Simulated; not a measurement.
**Simulated STM of Ni(111)-(2x1)-S, fcc site**

What would an STM show on Ni(111)-(2x1)-S, fcc site at several biases?

Main program and level: unnamed code; plane-wave DFT, PBE, built-in PAW, in the first sound run; inputs show where later runs differ.

**1. The structure**

The cell holds 9 atoms: 8 Ni and 1 S. Its edges and angles: a = 4.978 Å, b = 2.489 Å, c = 24.938 Å, α = 90.0°, β = 90.0°, γ = 60.0°. Vacuum lies along c.

**2. Relaxing the slab**

The structure is relaxed first, because levels and dipoles at a surface follow the positions of the outer atoms.

Contents of input.yaml:

```yaml
crystal:
  lattice:
    - [4.9780317396, 0.0, 0.0]
    - [1.2445079349, 2.1555509736, 0.0]
    - [0.0, 0.0, 24.9376874782]
  atoms:
    - { symbol: Ni, position: [0.0, 0.0, 0.3408495678], spin: 0.7 }
    - { symbol: Ni, position: [0.5, 0.0, 0.3408495678], spin: 0.7 }
    - { symbol: Ni, position: [0.16666667, 0.33333333, 0.4223436097], spin: 0.7 }
    - { symbol: Ni, position: [0.66666667, 0.33333333, 0.4223436097], spin: 0.7 }
    - { symbol: Ni, position: [0.33333333, 0.66666667, 0.5038376516], spin: 0.7 }
    - { symbol: Ni, position: [0.83333333, 0.66666667, 0.5038376516], spin: 0.7 }
    - { symbol: Ni, position: [0.0, 0.0, 0.5853316935], spin: 0.7 }
    - { symbol: Ni, position: [0.5, 0.0, 0.5853316935], spin: 0.7 }
    - { symbol: S, position: [0.1666666667, 0.3333333333, 0.6591504322] }
magnetization:
  spin_polarized: true
kpoints:
  mp_grid: { grid: [7, 13, 1] }
hamiltonian:
  xc: pbe
scf:
  occupations: { method: fermi_dirac, width: 0.1 }
  convergence: { dr2_threshold: 1.0e-08 }
efield:
  axis: 3
  dipole_correction: true
  ramp_position: 0.97
  ramp_width: 0.06
relax:
  f_tol: 0.015
  max_steps: 90
  constraints: [{ sites: [0, 1, 2, 3] }]
output:
  write_potential: true
  write_density: true
  volumetric_format: npy
```

Command:

```sh
$ dft run input.yaml --threads 4 --pin off --max-ram 12288MiB --backend cpu --events-out ev --progress --plain --runs-dir out
```

Numbers of over 12 decimals in the logs are rounded to 6 here.

What it wrote:

```text
Warning: crystal.symmetry: narrowed to the stabiliser of the k-point mesh — unitary ops 2 → 1; excluded 1 operation that carries a point of the 7×13×1 mesh (shift [0, 0, 0]) off the mesh (the run samples exactly the mesh kpoints.mp_grid names, as under crystal.symmetry.detect: false, and its converged state has the mesh's symmetry, not the crystal's; ε∞, the Born charges and the force constants of a linear response (`dielectric:` by the response, `phonons.method: dfpt`) are averaged over those of the crystal's operations that the state keeps within a tolerance, where `mesh_tensors`, `unaveraged_element` or `gamma_mean_max_change_ev_ang2` stands beside them; [rest of the remark cut]
Engine: dft, aarch64-unknown-linux-gnu
Pseudopotentials: kind: paw
Pseudopotential: Ni, paw, valence charge 18, recommended cutoff 420 eV (normal), Ni.paw
Pseudopotential: S, paw, valence charge 6, recommended cutoff 420 eV (normal), S.paw
Functional definition: PBE
  parameter kappa = 0.804
  parameter beta = 0.066725
  exchange = pbe_x(kappa = kappa, mu = beta*pi^2/3)
  correlation = pbe_c(beta = beta)
Crystal: 9 atoms, lattice volume = 267.591 Å³
Basis set: ecut = 420 eV, 5173 PW (Γ), exchange–correlation on 72×36×360 points (8 copies of the dense FFT grid, shifted against one another)
Bands: 94, of which v1, the nominal top of the filled ones, is band 75 counted from 1 (74 counted from 0)
Symmetry: 1 space group operations
k-points: 46 of 91 (time reversal used)
Non-local potential: Ni, projectors of the file, l = 0: 3, l = 1: 2, l = 2: 3, l = 3: 1
Non-local potential: S, projectors of the file, l = 0: 2, l = 1: 2, l = 2: 2
PAW form: soft (Blöchl's): semilocal exchange-correlation on the pseudo side does not see the compensation charge
PAW one-centre angular grid: Ni, 590 points (default); XC on 64 Gauss nodes
PAW one-centre angular grid: S, 110 points (default); XC on 64 Gauss nodes
Initial density: superposition of atomic densities (neutral atoms: chi_scale 0, normalization atom)
Starting moments: Σ|m| = 5.6 μB on 8 of 9 sites
Initial wavefunctions: pseudopotential atomic-orbital guess
Functional: x = pbe(κ = 0.804, μ = 0.219515), c = pbe(β = 0.066725)
SCF iter   1: F=—  HF=-47610.447659 eV  |F-HF|=—  |Δ(HF+E_count)|=         —  Δρ=2.48e-2 (↑1.32e-2 ↓2.48e-2)  dr2=1.53e1  dr2_m=2.95e-1  M=5.584 μB ∫|m|=5.892 μB  β_m=1.00  ethr=3.10e-3  p=-0.000 e·Å  D=-8.41e-7 V/Å  ΔV_dip=0.00 eV  dr2_dipole=2.88e0  V_vac-E_F(+/−)=7.04/7.04 eV  ⟨swp⟩=10.1  Hψ=44417  notcnv=0  defer=358
Mixer restart at iter 1: flushing history
efield: sawtooth ramp at fractional position 0.9700 (set: `efield.ramp_position`, or a place that a band, a saddle search or an elastic batch's reference lends), width 0.0600; the density the first Hamiltonian is built on has a dipole p = -0.000 e·Å; the dipole correction subtracts the counter field D = -8.41e-7 V/Å, which shifts the + side's vacuum level by +0.00 eV against the − side's; the planar-averaged density in the ramp window peaks in size at 1.0e-5 e/Å³
preconditioner: auto → LDOS  [metal: Δε(μ)=0.002 eV  Ē_g=7.472 eV  σ=0.100 eV  W_gap=0.01  n_scr=48 (ndim 8)  ℏωp=21.1 eV  f_vac=0.570  D(μ)=15.93/eV (n_scr^D=172)]
spin=Collinear: LDOS preconditioning applied to the charge; magnetization (m = ρ↑ − ρ↓) channel mixes plain (no charge-response kernel on spin).
SCF iter   2: F=—  HF=-47611.628588 eV  |F-HF|=—  |Δ(HF+E_count)|=    1.18e0  Δρ=1.52e-2 (↑1.52e-2 ↓1.25e-2)  dr2=3.41e0  dr2_m=1.53e-2  M=5.526 μB ∫|m|=6.103 μB  β_m=0.32  ethr=3.10e-3  p=0.010 e·Å  D=6.92e-3 V/Å  ΔV_dip=-0.17 eV  dr2_dipole=6.62e-1  V_vac-E_F(+/−)=6.18/6.35 eV  ⟨swp⟩=2.4  Hψ=14446  notcnv=0  defer=525
density mixer auto → msr1: a metal under ldos (density of states about μ 3.38 of a free-electron gas's, 48 screened modes)
SCF iter   3: F=—  HF=-47615.078023 eV  |F-HF|=—  |Δ(HF+E_count)|=    3.45e0  Δρ=5.98e-3 (↑5.38e-3 ↓5.98e-3)  dr2=5.12e-1  dr2_m=7.13e-3  M=5.556 μB ∫|m|=6.192 μB  β_m=0.40  ethr=2.28e-3  p=0.013 e·Å  D=8.83e-3 V/Å  ΔV_dip=-0.22 eV  dr2_dipole=1.01e-1  V_vac-E_F(+/−)=5.65/5.87 eV  ⟨swp⟩=2.7  Hψ=13316  notcnv=0  defer=553
SCF iter   4: F=—  HF=-47617.589440 eV  |F-HF|=—  |Δ(HF+E_count)|=    2.51e0  Δρ=4.78e-3 (↑3.33e-3 ↓4.78e-3)  dr2=1.32e-1  dr2_m=8.92e-3  M=5.508 μB ∫|m|=6.242 μB  β_m=0.70  ethr=3.41e-4  p=0.016 e·Å  D=1.06e-2 V/Å  ΔV_dip=-0.26 eV  dr2_dipole=1.62e-2  V_vac-E_F(+/−)=5.20/5.46 eV  ⟨swp⟩=3.0  Hψ=14266  notcnv=0  defer=558
SCF iter   5: F=—  HF=-47618.511616 eV  |F-HF|=—  |Δ(HF+E_count)|=         —  Δρ=7.86e-3 (↑2.14e-3 ↓7.86e-3)  dr2=1.01e-1  dr2_m=4.71e-2  M=5.157 μB ∫|m|=5.885 μB  β_m=0.70  ethr=8.77e-5  p=-0.002 e·Å  D=-1.09e-3 V/Å  ΔV_dip=0.03 eV  dr2_dipole=3.90e-5  V_vac-E_F(+/−)=5.19/5.16 eV  ⟨swp⟩=2.5  Hψ=17354  notcnv=0  defer=602
SCF iter   6: F=—  HF=-47618.530244 eV  |F-HF|=—  |Δ(HF+E_count)|=   1.86e-2  Δρ=2.69e-3 (↑2.69e-3 ↓2.39e-3)  dr2=2.61e-2  dr2_m=7.14e-3  M=5.083 μB ∫|m|=5.792 μB  β_m=0.76  ethr=6.71e-5  p=-0.002 e·Å  D=-1.07e-3 V/Å  ΔV_dip=0.03 eV  dr2_dipole=1.63e-3  V_vac-E_F(+/−)=5.16/5.13 eV  ⟨swp⟩=2.1  Hψ=15976  notcnv=0  defer=602
SCF iter   7: F=—  HF=-47618.539153 eV  |F-HF|=—  |Δ(HF+E_count)|=   8.91e-3  Δρ=3.92e-3 (↑2.41e-3 ↓3.92e-3)  dr2=6.29e-2  dr2_m=1.92e-3  M=5.087 μB ∫|m|=5.791 μB  β_m=0.58  ethr=1.74e-5  p=-0.002 e·Å  D=-1.61e-3 V/Å  ΔV_dip=0.04 eV  dr2_dipole=8.20e-4  V_vac-E_F(+/−)=5.13/5.08 eV  ⟨swp⟩=2.9  Hψ=19146  notcnv=0  defer=624
SCF iter   8: F=—  HF=-47618.523184 eV  |F-HF|=—  |Δ(HF+E_count)|=   1.60e-2  Δρ=5.85e-4 (↑5.85e-4 ↓4.99e-4)  dr2=1.76e-3  dr2_m=1.80e-4  M=5.075 μB ∫|m|=5.777 μB  β_m=0.51  ethr=1.74e-5  p=-0.003 e·Å  D=-2.06e-3 V/Å  ΔV_dip=0.05 eV  dr2_dipole=9.91e-6  V_vac-E_F(+/−)=5.13/5.08 eV  ⟨swp⟩=2.1  Hψ=16908  notcnv=0  defer=614
SCF iter   9: F=—  HF=-47618.522935 eV  |F-HF|=—  |Δ(HF+E_count)|=   2.49e-4  Δρ=2.80e-4 (↑1.57e-4 ↓2.80e-4)  dr2=1.87e-4  dr2_m=8.33e-5  M=5.065 μB ∫|m|=5.767 μB  β_m=0.56  ethr=1.17e-6  p=-0.003 e·Å  D=-2.14e-3 V/Å  ΔV_dip=0.05 eV  dr2_dipole=3.42e-5  V_vac-E_F(+/−)=5.13/5.08 eV  ⟨swp⟩=3.1  Hψ=16267  notcnv=0  defer=609
SCF iter  10: F=—  HF=-47618.522920 eV  |F-HF|=—  |Δ(HF+E_count)|=   1.56e-5  Δρ=1.23e-4 (↑7.53e-5 ↓1.23e-4)  dr2=3.50e-5  dr2_m=1.44e-5  M=5.063 μB ∫|m|=5.766 μB  β_m=0.61  ethr=1.25e-7  p=-0.003 e·Å  D=-2.11e-3 V/Å  ΔV_dip=0.05 eV  dr2_dipole=2.04e-8  V_vac-E_F(+/−)=5.13/5.08 eV  ⟨swp⟩=2.0  Hψ=12421  notcnv=0  defer=611
[...]
SCF iter   6: F=—  HF=-47618.688853 eV  |F-HF|=—  |Δ(HF+E_count)|=   2.23e-6  Δρ=3.57e-5 (↑3.57e-5 ↓3.45e-5)  dr2=5.74e-6  dr2_m=2.10e-6  M=4.516 μB ∫|m|=5.163 μB  β_m=0.63  ethr=1.24e-8  p=0.009 e·Å  D=5.95e-3 V/Å  ΔV_dip=-0.15 eV  dr2_dipole=4.35e-7  V_vac-E_F(+/−)=4.92/5.07 eV  ⟨swp⟩=2.9  Hψ=15784  notcnv=0  defer=636
SCF iter   7: F=—  HF=-47618.688858 eV  |F-HF|=—  |Δ(HF+E_count)|=   5.75e-6  Δρ=3.13e-5 (↑3.13e-5 ↓2.41e-5)  dr2=4.26e-6  dr2_m=1.13e-6  M=4.515 μB ∫|m|=5.162 μB  β_m=0.62  ethr=3.83e-9  p=0.009 e·Å  D=5.96e-3 V/Å  ΔV_dip=-0.15 eV  dr2_dipole=1.03e-6  V_vac-E_F(+/−)=4.92/5.07 eV  ⟨swp⟩=2.0  Hψ=12965  notcnv=0  defer=636
SCF iter   8: F=—  HF=-47618.688859 eV  |F-HF|=—  |Δ(HF+E_count)|=   9.35e-7  Δρ=1.54e-5 (↑1.54e-5 ↓1.38e-5)  dr2=7.31e-7  dr2_m=4.29e-7  M=4.514 μB ∫|m|=5.161 μB  β_m=0.63  ethr=2.84e-9  p=0.009 e·Å  D=5.94e-3 V/Å  ΔV_dip=-0.15 eV  dr2_dipole=2.05e-8  V_vac-E_F(+/−)=4.92/5.07 eV  ⟨swp⟩=2.0  Hψ=12306  notcnv=0  defer=636
SCF iter   9: F=—  HF=-47618.688860 eV  |F-HF|=—  |Δ(HF+E_count)|=   2.25e-7  Δρ=1.53e-5 (↑1.53e-5 ↓4.15e-6)  dr2=3.86e-7  dr2_m=1.86e-7  M=4.513 μB ∫|m|=5.160 μB  β_m=0.64  ethr=4.87e-10  p=0.009 e·Å  D=5.93e-3 V/Å  ΔV_dip=-0.15 eV  dr2_dipole=3.18e-8  V_vac-E_F(+/−)=4.92/5.07 eV  ⟨swp⟩=2.3  Hψ=14930  notcnv=0  defer=636
SCF iter  10: F=—  HF=-47618.688860 eV  |F-HF|=—  |Δ(HF+E_count)|=   1.09e-7  Δρ=5.77e-6 (↑5.15e-6 ↓5.77e-6)  dr2=3.79e-7  dr2_m=1.35e-8  M=4.513 μB ∫|m|=5.160 μB  β_m=0.54  ethr=2.57e-10  p=0.009 e·Å  D=5.92e-3 V/Å  ΔV_dip=-0.15 eV  dr2_dipole=8.24e-8  V_vac-E_F(+/−)=4.92/5.07 eV  ⟨swp⟩=2.4  Hψ=16539  notcnv=0  defer=636
SCF iter  11: F=—  HF=-47618.688859 eV  |F-HF|=—  |Δ(HF+E_count)|=   3.64e-8  Δρ=1.81e-6 (↑1.81e-6 ↓1.73e-6)  dr2=6.99e-8  dr2_m=3.26e-9  M=4.513 μB ∫|m|=5.160 μB  β_m=0.55  ethr=2.53e-10  p=0.009 e·Å  D=5.92e-3 V/Å  ΔV_dip=-0.15 eV  dr2_dipole=1.75e-8  V_vac-E_F(+/−)=4.92/5.07 eV  ⟨swp⟩=2.3  Hψ=11928  notcnv=0  defer=636
SCF iter  12: F=—  HF=-47618.688860 eV  |F-HF|=—  |Δ(HF+E_count)|=   3.40e-8  Δρ=1.43e-6 (↑1.09e-6 ↓1.43e-6)  dr2=2.05e-8  dr2_m=1.07e-9  M=4.513 μB ∫|m|=5.160 μB  β_m=0.47  ethr=4.66e-11  p=0.009 e·Å  D=5.92e-3 V/Å  ΔV_dip=-0.15 eV  dr2_dipole=5.79e-9  V_vac-E_F(+/−)=4.92/5.07 eV  ⟨swp⟩=2.2  Hψ=12080  notcnv=0  defer=636
SCF iter  13: F=—  HF=-47618.688860 eV  |F-HF|=—  |Δ(HF+E_count)|=   1.41e-8  Δρ=5.95e-7 (↑3.99e-7 ↓5.95e-7)  dr2=2.20e-9  dr2_m=3.66e-10  M=4.513 μB ∫|m|=5.160 μB  β_m=0.48  ethr=1.37e-11  p=0.009 e·Å  D=5.92e-3 V/Å  ΔV_dip=-0.15 eV  dr2_dipole=7.31e-11  V_vac-E_F(+/−)=4.92/5.07 eV  ⟨swp⟩=2.0  Hψ=11952  notcnv=0  defer=636
SCF iter  14: F=—  HF=-47618.688860 eV  |F-HF|=—  |Δ(HF+E_count)|=   4.87e-9  Δρ=1.74e-6 (↑6.18e-7 ↓1.74e-6)  dr2=4.80e-8  dr2_m=1.05e-9  M=4.513 μB ∫|m|=5.160 μB  β_m=0.52  ethr=1.47e-12  p=0.009 e·Å  D=5.92e-3 V/Å  ΔV_dip=-0.15 eV  dr2_dipole=1.46e-8  V_vac-E_F(+/−)=4.92/5.07 eV  ⟨swp⟩=2.1  Hψ=13213  notcnv=0  defer=636
SCF iter  15: F=-47618.688860 eV  HF=-47618.688860 eV  |F-HF|=7.20e-9  |Δ(HF+E_count)|=  6.48e-10  Δρ=7.24e-7 (↑2.18e-7 ↓7.24e-7)  dr2=6.89e-9  dr2_m=2.50e-10  M=4.513 μB ∫|m|=5.160 μB  ethr=1.47e-12  p=0.009 e·Å  D=5.92e-3 V/Å  ΔV_dip=-0.15 eV  dr2_dipole=2.04e-9  V_vac-E_F(+/−)=4.92/5.07 eV  ⟨swp⟩=6.1  Hψ=47139  notcnv=0
SCF 5 converged in 15 iterations: F = -47618.688860 eV  dr2 = 6.89e-9
relax step   5: F+E_penalty+E_count = -47618.68885953 eV  Δ(F+E_penalty+E_count) = -4.432e-3 eV  max|allowed force component| = 1.221e-2 eV/Å  Δτ_max = 0.0364 Å  (15 SCF iters, accepted)
NSCF: frozen V_eff on 46 k-points
the band table was solved once a step of the walk had ended and its energy, with any forces and stress, was formed, with the checks that follow a solve (48299 applications of the Hamiltonian). They found nothing against the state; the energy, forces and stress were not computed again (output.eigenvalues in the input reference)
WARN: The output density's exchange-correlation potential varies sharply where the density is thin. Do not read a vacuum level from v_tot or v_xc, or from such a field of the output density. On a cell that repeats whose density bears no net charge and no dipole along the vacuum's axis use v_es (v_loc + v_h of the components); under efield.dipole_correction with no amplitude use v_es + v_field, which holds any externa [...]
SCF converged after 15 iterations
Magnetization: 4.5127 μB (77.2563 up, 72.7437 down)
Absolute magnetization: 5.1650 μB (∫|ρ↑−ρ↓|, with the PAW one-centre terms)
Spin contamination: 0.0803 ħ² per cell (⟨S²⟩ above its minimum at these occupations)
Per-site moments (μB) at R_I (Å): [(0.700856, 1.026719), (0.728658, 1.026719), (0.705679, 1.020563), (0.697497, 1.022327), (0.662792, 1.020563), (0.536589, 1.012839), (0.293881, 0.910891), (0.404501, 0.889196), (0.031607, 0.889196)]
Free energy (F): -47618.688860 eV
Harris-Foulkes:  -47618.688860 eV  (|F-HF|=7.20e-9)
Internal energy: -47618.226323 eV  (E = F + TS)
E sigma→0 (E₀):  -47618.457591 eV
Entropy (-TS):   -0.462536 eV (-51.393 meV/atom)
Fermi energy:    3.411698 eV
Dipole field:    D = 0.005977 V/Å  (p = 0.008839 e·Å, saw-weighted, corrected)
Work function:   Φ+ = 4.9209 eV   Φ− = 5.0699 eV
Levels:          The Fermi level and band energies are counted from a zero that moves with the ramp; work functions are not
--- Per-component energies (eV) ---
  E_band       = -4412.344618
  E_kinetic    = 2363.632298
  E_local      = -374086.485949  (includes V_loc(G=0)·N_el)
  E_nonlocal   = 5121.856090
  E_hartree    = 183682.131146
  E_xc         = -772.482865
  E_vxc        = -958.072733  (∫ρ·V_xc dr)
  E_paw        = -13644.364012  (= ΣΔE_a)
  E_vpaw       = -4218.191442  (= ΣTr[D̂ρ^β])
  E_aug_tail   = 0.004243  (compensation charges beyond the density's cutoff)
  E_efield     = 0.000026  (sawtooth field / dipole correction)
  E_vefield    = 0.653384  (∫n·V_field dr)
  E_ewald      = 149717.482699
  E_smearing   = -0.462536  (= −TS)
  E_closure    = 0.000000  (closes the sum)
  Σ components = -47618.688860   (vs F -47618.688860, Δ=0.00e0)
--- Forces (eV/Å), atoms counted from 1 ---
  atom   1  Ni    -0.00651189     0.00303402     0.16275105
  atom   2  Ni     0.00873741    -0.00533572     0.12483258
  atom   3  Ni    -0.00499583     0.00304281    -0.18197955
  atom   4  Ni     0.01169833    -0.00538658    -0.10158765
  atom   5  Ni    -0.00626194     0.00350622    -0.00350828
  atom   6  Ni    -0.00948468     0.00457378     0.00100929
  atom   7  Ni     0.00193745    -0.00078026    -0.00466705
  atom   8  Ni    -0.00732878     0.00450600     0.00916777
  atom   9  S      0.01220907    -0.00715973    -0.00603793
  max |Σ_I F_I| component: 1.98e-5 eV/Å
--- Band table (eV; the first three rows and the last of 92) ---
  k-point 0 ↑: bands = [... 71 lower, 2.7417, 2.7630, 2.8245, 2.8389, 2.9366, 2.9922, 3.0300, 3.2118, ... 15 higher]
  k-point 1 ↑: bands = [... 71 lower, 2.6670, 2.7398, 2.7676, 2.7930, 2.8652, 2.9199, 3.0644, 3.8253, ... 15 higher]
  k-point 2 ↑: bands = [... 71 lower, 2.4984, 2.5570, 2.7508, 2.7800, 2.8633, 3.1152, 3.3677, 4.4024, ... 15 higher]
  k-point 45 ↓: bands = [... 71 lower, 2.9792, 3.0484, 3.1390, 3.1731, 3.2478, 3.4555, 3.4740, 3.6287, ... 15 higher]
--- Relaxed structure (5 steps of the walk, 5 accepted, 0 SCFs on fresh bases) ---
  F+E_penalty+E_count = -47618.68885953 eV   max|allowed force component| = 1.221e-2 eV/Å
  atoms:
    - { symbol: Ni, position: [0.0, 0.0, 0.340850] }
    - { symbol: Ni, position: [0.500000, 0, 0.340850] }
    - { symbol: Ni, position: [0.166667, 0.333333, 0.422344] }
    - { symbol: Ni, position: [0.666667, 0.33333333, 0.422344] }
    - { symbol: Ni, position: [0.332287, 0.667993, 0.503185] }
    - { symbol: Ni, position: [0.833105, 0.667356, 0.504192] }
    - { symbol: Ni, position: [-0.00968565, 0.00995953, 0.587459] }
    - { symbol: Ni, position: [0.504751, -0.00454342, 0.584642] }
    - { symbol: S, position: [0.190614, 0.309687, 0.651893] }
```

Wall time 9.9 min (4 threads of Arm Neoverse V1, shared host); peak memory 1.9 GiB.

Step by step:

| step | energy less that of the first step (eV) | largest force component (eV/Å) |
| --- | --- | --- |
| 1 | 0.0000 | 1.2814 |
| 2 | -0.0759 | 0.9930 |
| 3 | -0.1488 | 0.5095 |
| 4 | -0.1615 | 0.1403 |
| 5 | -0.1659 | 0.0122 |

The atoms that moved most (Å):

| atom | dx | dy | dz | length |
| --- | --- | --- | --- | --- |
| S9 | 0.090 | -0.051 | -0.181 | 0.208 |
| Ni7 | -0.036 | 0.021 | 0.053 | 0.068 |
| Ni8 | 0.018 | -0.010 | -0.017 | 0.027 |
| Ni5 | -0.004 | 0.003 | -0.016 | 0.017 |
| Ni6 | 0.000 | 0.001 | 0.009 | 0.009 |

Numbers from this step:

```yaml
energy_at_zero_smearing: -47618.4576 eV
total_moment: 4.513 μB
work_function_upper_face: 4.921 eV
work_function_lower_face: 5.070 eV
dipole_along_the_normal: 0.008839 e·Å
step_between_the_vacuum_levels: -0.1491 eV
```

Site moment by atom:

```
atom  site moment (μB)
 Ni1             0.701
 Ni2             0.729
 Ni3             0.706
 Ni4             0.697
 Ni5             0.663
 Ni6             0.537
 Ni7             0.294
 Ni8             0.405
  S9             0.032
```

The relaxation took 5 steps and lowered the energy by 0.17 eV; the largest force on the free atoms ends at 0.012 eV/Å.

The work function of the upper face is 4.92 eV.

(Continued in part 2 of 4.)

[Logs are printed without paths, hosts, clocks, repeated set-up lines and the standing remarks that a program may print on its own settings, such as how far it seeks lower states.]

[Hosts, paths, dates, database ids (printed as entryN), source tags and the programs' standing remarks are cut or masked in the printed files.]
